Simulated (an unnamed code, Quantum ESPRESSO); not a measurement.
# Mode couplings of MoW in the B2 ordering in a second program, part 6 of 7

Each step names its level of theory.

So far, highest frequency, solved or plainly interpolated (cm⁻¹): 266 in steps 4, 6 and 7. Also coupling constant λ: step 7 (resistivity: Fermi–Dirac smearing of 0.1 eV) 0.345. The relaxed cell has a = 3.172 Å (conventional setting).

The structure was built from a prototype and need not be the compound's stable phase.

## Step 8: Second program, ground state

ph.x needs a tightly converged ground state on the same k mesh; the cell is that of the step before.

This step: DFT PBE, scalar-relativistic, plane waves, GBRV ultrasoft pseudopotentials (Quantum ESPRESSO 7.5).

Contents of pw.in:

```
 &control
    calculation='scf',
    prefix='x',
    outdir='./tmp',
    pseudo_dir='./pseudo',
    tprnfor=.true.,
    tstress=.true.,
 /
 &system
    ibrav=1,
    celldm(1)=5.99492599,
    nat=2,
    ntyp=2,
    ecutwfc=45.0,
    ecutrho=360.0,
    occupations='smearing',
    smearing='fd',
    degauss=0.00734986,
    nbnd=24,
 /
 &electrons
    conv_thr=1.0d-11,
    mixing_beta=0.5,
 /
ATOMIC_SPECIES
 Mo     95.9500  Mo.upf
 W     183.8400  W.upf
ATOMIC_POSITIONS crystal
 Mo     0.000000000   0.000000000   0.000000000
 W      0.500000000   0.500000000   0.500000000
K_POINTS automatic
 10 10 10 0 0 0
```

The mesh is denser.

On the command line:

```bash
$ OMP_NUM_THREADS=1 mpirun -n 4 pw.x -nk 4 -in pw.in > pw.x.log
```

What it wrote:

```text
[banner, memory and clock lines left out]
Program PWSCF v.7.5

     G-vector sticks info

     bravais-lattice index     =            1
     lattice parameter (alat)  =       5.9949  a.u.
     unit-cell volume          =     215.4525 (a.u.)^3
     number of atoms/cell      =            2
     number of atomic types    =            2
     number of electrons       =        28.00
     number of Kohn-Sham states=           24
     kinetic-energy cutoff     =      45.0000  Ry
     charge density cutoff     =     360.0000  Ry
     scf convergence threshold =      1.0E-11
     mixing beta               =       0.5000
     number of iterations used =            8  plain     mixing
     Exchange-correlation= SLA  PW   PBE  PBE
                           (   1   4   3   4   0   0   0)

     celldm(1)=   5.994926  celldm(2)=   0.000000  celldm(3)=   0.000000
     celldm(4)=   0.000000  celldm(5)=   0.000000  celldm(6)=   0.000000

     crystal axes: (cart. coord. in units of alat)
               a(1) = (   1.000000   0.000000   0.000000 )
               a(2) = (   0.000000   1.000000   0.000000 )
               a(3) = (   0.000000   0.000000   1.000000 )

     reciprocal axes: (cart. coord. in units 2 pi/alat)
               b(1) = (  1.000000  0.000000  0.000000 )
               b(2) = (  0.000000  1.000000  0.000000 )
               b(3) = (  0.000000  0.000000  1.000000 )

     PseudoPot. # 1 for Mo read from file:
     ./pseudo/Mo.upf
     Pseudo is Ultrasoft + core correction, Zval = 14.0
     Using radial grid of  889 points,  6 beta functions with:
                l(1) =   0
                l(2) =   0
                l(3) =   1
                l(4) =   1
                l(5) =   2
                l(6) =   2
     Q(r) pseudized with  6 coefficients,  rinner =    1.000   1.000   1.000
                                                       1.000   1.000

     PseudoPot. # 2 for W  read from file:
     ./pseudo/W.upf
     Pseudo is Ultrasoft + core correction, Zval = 14.0
     Using radial grid of  923 points,  8 beta functions with:
                l(1) =   0
                l(2) =   0
                l(3) =   0
                l(4) =   1
                l(5) =   1
                l(6) =   2
                l(7) =   2
                l(8) =   3
     Q(r) pseudized with  6 coefficients,  rinner =    1.350   1.350   1.350
                                                       1.350   1.350   1.350
                                                       1.350

     atomic species   valence    mass     pseudopotential
     Mo               14.00    95.95000     Mo( 1.00)
     W                14.00   183.84000     W ( 1.00)

     48 Sym. Ops., with inversion, found

   Cartesian axes

     site n.     atom                  positions (alat units)
         1        Mo     tau(   1) = (   0.0000000   0.0000000   0.0000000  )
         2        W      tau(   2) = (   0.5000000   0.5000000   0.5000000  )

     number of k points=    56  Fermi-Dirac smearing, width (Ry)=  0.0073
                       cart. coord. in units 2pi/alat
        k(    1) = (   0.0000000   0.0000000   0.0000000), wk =   0.0020000
        k(    2) = (   0.0000000   0.0000000   0.1000000), wk =   0.0120000
        k(    3) = (   0.0000000   0.0000000   0.2000000), wk =   0.0120000
        k(    4) = (   0.0000000   0.0000000   0.3000000), wk =   0.0120000
        k(    5) = (   0.0000000   0.0000000   0.4000000), wk =   0.0120000
        k(    6) = (   0.0000000   0.0000000  -0.5000000), wk =   0.0060000
        k(    7) = (   0.0000000   0.1000000   0.1000000), wk =   0.0240000
        k(    8) = (   0.0000000   0.1000000   0.2000000), wk =   0.0480000
        k(    9) = (   0.0000000   0.1000000   0.3000000), wk =   0.0480000
        k(   10) = (   0.0000000   0.1000000   0.4000000), wk =   0.0480000
        k(   11) = (   0.0000000   0.1000000  -0.5000000), wk =   0.0240000
        k(   12) = (   0.0000000   0.2000000   0.2000000), wk =   0.0240000
        k(   13) = (   0.0000000   0.2000000   0.3000000), wk =   0.0480000
        k(   14) = (   0.0000000   0.2000000   0.4000000), wk =   0.0480000
        k(   15) = (   0.0000000   0.2000000  -0.5000000), wk =   0.0240000
        k(   16) = (   0.0000000   0.3000000   0.3000000), wk =   0.0240000
[...]
k(   49) = (   0.3000000   0.3000000  -0.5000000), wk =   0.0240000
        k(   50) = (   0.3000000   0.4000000   0.4000000), wk =   0.0480000
        k(   51) = (   0.3000000   0.4000000  -0.5000000), wk =   0.0480000
        k(   52) = (   0.3000000  -0.5000000  -0.5000000), wk =   0.0120000
        k(   53) = (   0.4000000   0.4000000   0.4000000), wk =   0.0160000
        k(   54) = (   0.4000000   0.4000000  -0.5000000), wk =   0.0240000
        k(   55) = (   0.4000000  -0.5000000  -0.5000000), wk =   0.0120000
        k(   56) = (  -0.5000000  -0.5000000  -0.5000000), wk =   0.0020000

     Dense  grid:    24837 G-vectors     FFT dimensions: (  40,  40,  40)

     Smooth grid:     8733 G-vectors     FFT dimensions: (  25,  25,  25)

     Initial potential from superposition of free atoms

     starting charge      27.8986, renormalised to      28.0000

     negative rho (up, down):  6.377E-02 0.000E+00
     Starting wfcs are   26 randomized atomic wfcs

     Self-consistent Calculation

     iteration #  1     ecut=    45.00 Ry     beta= 0.50
     Davidson diagonalization with overlap
     ethr =  1.00E-02,  avg # of iterations =  4.6

     Threshold (ethr) on eigenvalues was too large:
     Diagonalizing with lowered threshold

     Davidson diagonalization with overlap
     ethr =  5.12E-04,  avg # of iterations =  1.8

     negative rho (up, down):  6.528E-02 0.000E+00

     total energy              =    -298.44587633 Ry
     estimated scf accuracy    <       0.14543095 Ry

     iteration #  2     ecut=    45.00 Ry     beta= 0.50
     Davidson diagonalization with overlap
     ethr =  5.19E-04,  avg # of iterations =  2.6

     negative rho (up, down):  6.628E-02 0.000E+00

     total energy              =    -298.42313399 Ry
     estimated scf accuracy    <       0.32438970 Ry

     iteration #  3     ecut=    45.00 Ry     beta= 0.50
     Davidson diagonalization with overlap
     ethr =  5.19E-04,  avg # of iterations =  1.4

     negative rho (up, down):  6.750E-02 0.000E+00

     total energy              =    -298.47701705 Ry
     estimated scf accuracy    <       0.05758555 Ry

     iteration #  4     ecut=    45.00 Ry     beta= 0.50
     Davidson diagonalization with overlap
[...]
total energy              =    -298.48312980 Ry
     estimated scf accuracy    <          1.3E-09 Ry

     iteration #  9     ecut=    45.00 Ry     beta= 0.50
     Davidson diagonalization with overlap
     ethr =  4.72E-12,  avg # of iterations =  3.0

     negative rho (up, down):  6.840E-02 0.000E+00

     total energy              =    -298.48312980 Ry
     estimated scf accuracy    <          6.2E-10 Ry

     iteration # 10     ecut=    45.00 Ry     beta= 0.50
     Davidson diagonalization with overlap
     ethr =  2.20E-12,  avg # of iterations =  2.0

     negative rho (up, down):  6.840E-02 0.000E+00

     total energy              =    -298.48312980 Ry
     estimated scf accuracy    <          3.0E-11 Ry

     iteration # 11     ecut=    45.00 Ry     beta= 0.50
     Davidson diagonalization with overlap
     ethr =  1.07E-13,  avg # of iterations =  1.9

     negative rho (up, down):  6.840E-02 0.000E+00

     End of self-consistent calculation

          k = 0.0000 0.0000 0.0000 (  1045 PWs)   bands (ev):

   -52.5218 -39.3352 -16.6814 -16.6814 -16.6814 -13.2566 -13.2566 -13.2566
    13.2433  16.1577  16.1577  20.4036  20.4036  20.4036  23.5947  23.5947
    26.1627  26.1627  26.1627  30.2098  30.2098  30.2098  36.2838  36.2838

          k = 0.0000 0.0000 0.1000 (  1085 PWs)   bands (ev):

   -52.5209 -39.3339 -16.6979 -16.6760 -16.6760 -13.2885 -13.2618 -13.2618
    13.4710  16.2780  16.3458  20.3846  20.3846  20.5052  23.2730  23.7051
    25.4129  25.4129  25.9557  29.5385  31.2075  31.2075  36.5836  36.6676

          k = 0.0000 0.0000 0.2000 (  1101 PWs)   bands (ev):

   -52.5186 -39.3302 -16.7395 -16.6598 -16.6598 -13.3706 -13.2747 -13.2747
    14.1198  16.6361  16.8444  20.3644  20.3644  20.8074  22.4336  24.0111
    24.0927  24.0927  25.3903  28.0782  33.2581  33.2581  37.3401  37.7610

          k = 0.0000 0.0000 0.3000 (  1093 PWs)   bands (ev):

   -52.5157 -39.3255 -16.7892 -16.6391 -16.6391 -13.4707 -13.2908 -13.2908
    15.0832  17.2236  17.4370  20.4235  20.4235  21.2965  21.3192  22.8603
    22.8603  24.4192  24.5957  26.5860  35.6564  35.6564  38.2817  38.2938

          k = 0.0000 0.0000 0.4000 (  1101 PWs)   bands (ev):

   -52.5134 -39.3218 -16.8292 -16.6225 -16.6225 -13.5508 -13.3041 -13.3041
    16.1566  17.7423  18.0235  20.1347  20.6440  20.6440  21.8694  21.8694
    21.9422  23.7165  24.7707  25.5452  36.8822  37.2115  38.1040  38.1040

          k = 0.0000 0.0000-0.5000 (  1108 PWs)   bands (ev):

   -52.5125 -39.3204 -16.8448 -16.6160 -16.6160 -13.5813 -13.3093 -13.3093
[...]
k = 0.0000 0.1000 0.1000 (  1093 PWs)   bands (ev):

[...]
k = 0.0000 0.1000 0.2000 (  1106 PWs)   bands (ev):

[...]
k = 0.0000 0.1000 0.3000 (  1107 PWs)   bands (ev):

[...]
k = 0.0000 0.1000 0.4000 (  1104 PWs)   bands (ev):

[...]
k = 0.0000 0.1000-0.5000 (  1112 PWs)   bands (ev):

[...]
k = 0.0000 0.2000 0.2000 (  1109 PWs)   bands (ev):

[...]
k = 0.0000 0.2000 0.3000 (  1104 PWs)   bands (ev):

[...]
k = 0.0000 0.2000 0.4000 (  1094 PWs)   bands (ev):

[...]
k = 0.0000 0.2000-0.5000 (  1102 PWs)   bands (ev):

[...]
k = 0.0000 0.3000 0.3000 (  1095 PWs)   bands (ev):

[...]
k = 0.0000 0.3000 0.4000 (  1100 PWs)   bands (ev):

[...]
k = 0.0000 0.3000-0.5000 (  1102 PWs)   bands (ev):

[...]
k = 0.0000 0.4000 0.4000 (  1095 PWs)   bands (ev):

[...]
k = 0.0000 0.4000-0.5000 (  1094 PWs)   bands (ev):

[...]
k = 0.0000-0.5000-0.5000 (  1092 PWs)   bands (ev):

[...]
k = 0.1000 0.1000 0.1000 (  1102 PWs)   bands (ev):

[...]
k = 0.1000 0.1000-0.5000 (  1104 PWs)   bands (ev):

[...]
k = 0.1000 0.2000-0.5000 (  1108 PWs)   bands (ev):

[...]
k = 0.1000 0.3000-0.5000 (  1094 PWs)   bands (ev):

[...]
k = 0.1000 0.4000-0.5000 (  1090 PWs)   bands (ev):

[...]
k = 0.1000-0.5000-0.5000 (  1100 PWs)   bands (ev):

[...]
k = 0.2000 0.2000 0.4000 (  1101 PWs)   bands (ev):

[...]
k = 0.2000 0.2000-0.5000 (  1102 PWs)   bands (ev):

[...]
k = 0.2000 0.3000 0.3000 (  1097 PWs)   bands (ev):

[...]
k = 0.2000 0.3000 0.4000 (  1095 PWs)   bands (ev):

[...]
k = 0.2000 0.3000-0.5000 (  1094 PWs)   bands (ev):

[...]
k = 0.2000 0.4000 0.4000 (  1090 PWs)   bands (ev):

[...]
k = 0.2000 0.4000-0.5000 (  1090 PWs)   bands (ev):

[...]
k = 0.2000-0.5000-0.5000 (  1100 PWs)   bands (ev):

[...]
k = 0.3000 0.3000 0.3000 (  1099 PWs)   bands (ev):

[...]
k = 0.3000 0.3000 0.4000 (  1095 PWs)   bands (ev):

[...]
k = 0.3000 0.3000-0.5000 (  1090 PWs)   bands (ev):

[...]
k = 0.3000 0.4000 0.4000 (  1086 PWs)   bands (ev):

[...]
k = 0.3000 0.4000-0.5000 (  1086 PWs)   bands (ev):

[...]
k = 0.3000-0.5000-0.5000 (  1084 PWs)   bands (ev):

[...]
k = 0.4000 0.4000 0.4000 (  1094 PWs)   bands (ev):

[...]
k = 0.4000 0.4000-0.5000 (  1078 PWs)   bands (ev):

[...]
18.0713  18.2081  18.7645  18.9064  19.4920  19.5031  23.9857  24.0493
    24.6406  24.8301  29.0020  31.2395  31.6146  31.6224  33.2119  34.3094

          k = 0.4000-0.5000-0.5000 (  1080 PWs)   bands (ev):

   -52.4962 -39.2825 -16.8239 -16.8239 -16.7915 -13.5196 -13.5196 -13.5082
    18.4582  18.5132  18.5132  18.6701  19.5589  19.5589  24.0295  24.0598
    24.7548  24.9079  28.6812  31.2367  31.8164  31.8164  33.3292  34.5470

          k =-0.5000-0.5000-0.5000 (  1088 PWs)   bands (ev):

   -52.4954 -39.2806 -16.8124 -16.8124 -16.8124 -13.5318 -13.5318 -13.5318
    18.8499  18.8499  18.8499  19.0051  19.0051  19.0051  24.0718  24.0718
    24.9230  24.9230  28.3381  30.9347  32.7132  32.7132  32.7132  34.0765

     the Fermi energy is    21.6735 ev

!    total energy              =    -298.48312980 Ry
     estimated scf accuracy    <          2.4E-12 Ry
     smearing contrib. (-TS)   =      -0.00266452 Ry
     internal energy E=F+TS    =    -298.48046527 Ry

     The total energy is F=E-TS. E is the sum of the following terms:
     one-electron contribution =     -33.67029595 Ry
     hartree contribution      =      33.74084667 Ry
     xc contribution           =     -60.58652492 Ry
     ewald contribution        =    -237.96449107 Ry

     convergence has been achieved in  11 iterations

     negative rho (up, down):  6.840E-02 0.000E+00

     Forces acting on atoms (cartesian axes, Ry/au):

     atom    1 type  1   force =     0.00000000    0.00000000    0.00000000
     atom    2 type  2   force =     0.00000000    0.00000000    0.00000000

     Total force =     0.000000     Total SCF correction =     0.000000

     Computing stress (Cartesian axis) and pressure

     negative rho (up, down):  6.840E-02 0.000E+00
          total   stress  (Ry/bohr**3)                   (kbar)     P=      -14.33
  -0.00009744   0.00000000   0.00000000          -14.33        0.00        0.00
   0.00000000  -0.00009744   0.00000000            0.00      -14.33        0.00
   0.00000000   0.00000000  -0.00009744            0.00        0.00      -14.33

     XML data file, charge density, pseudopotentials, collected wavefunctions
```

This step gave:

```yaml
pressure: -1.433 GPa
```

With these potentials, mesh and smearing the cell is at -1.4 GPa.

(Continued in part 7 of 7.)

[Logs are printed without paths, hosts, clocks, repeated set-up lines and the standing remarks that a program may print on its own settings, such as how far it seeks lower states.]

[Hosts, paths, dates, database ids (printed as entryN), source tags and the programs' standing remarks are cut or masked in the printed files.]
